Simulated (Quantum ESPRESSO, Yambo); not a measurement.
Planning a run of Yambo 5.3.0 on Ti2CO2 (MXene monolayer). The input:

```
optics
bss
bse
em1s
dipoles
rim_cut
rim_w
RandQpts= 3000000
RandGvec= 100 RL
CUTGeo= "slab z"
RandGvecW= 9 RL
Chimod= "HARTREE"
BSKmod= "SEX"
BSEmod= "resonant"
BSSmod= "h"
BSENGexx= 30 Ry
BSENGBlk= 4 Ry
% BSEQptR
 1 | 1 |
%
% BSEBands
 18 | 26 |
%
% BEnRange
 0 | 4 | eV
%
% BDmRange
 0.1 | 0.1 | eV
%
BEnSteps= 81
% BLongDir
 1 | 0 | 0 |
%
% BndsRnXs
 1 | 37 |
%
NGsBlkXs= 4 Ry
% LongDrXs
 1 | 1 | 0 |
%
% KfnQP_E
 0.744 | 1.0 | 1.0 |
%
BSHayTrs= -0.02
```

```sh
OMP_NUM_THREADS=1 mpirun -n 4 yambo -F bse11.in -J bse11 -C bse11 > bse11.log
```

The stored states that it reads are on a 9×9×1 mesh. The cell holds 5 atoms: 1 C, 2 Ti and 2 O. Cell: a = 3.029 Å, b = 3.029 Å, c = 18.000 Å, α = 90.0°, β = 90.0°, γ = 120.0°. Vacuum lies along c.

**Question.** How long will it take on 4 MPI ranks of Arm Neoverse V1, shared host, and how much memory?

It took 2 min; on shared hardware allow 60 s to 4 min. Peak host memory was 2.2 GiB.

The kernel grows as the square of the matrix size, and full diagonalisation as its cube.

[Paths, hosts, dates, memory and timing lines, banners, echoed tables and standing remarks are left out of the program output.]

[Logs are printed without paths, hosts, clocks, repeated set-up lines and the standing remarks that a program may print on its own settings, such as how far it seeks lower states.]

[Runs of the session that timed out or met a known fault of the program may be left out.]

[Hosts, paths, dates, database ids (printed as entryN), source tags and the programs' standing remarks are cut or masked in the printed files.]

[This study's Quantum ESPRESSO runs used version 7.5.]
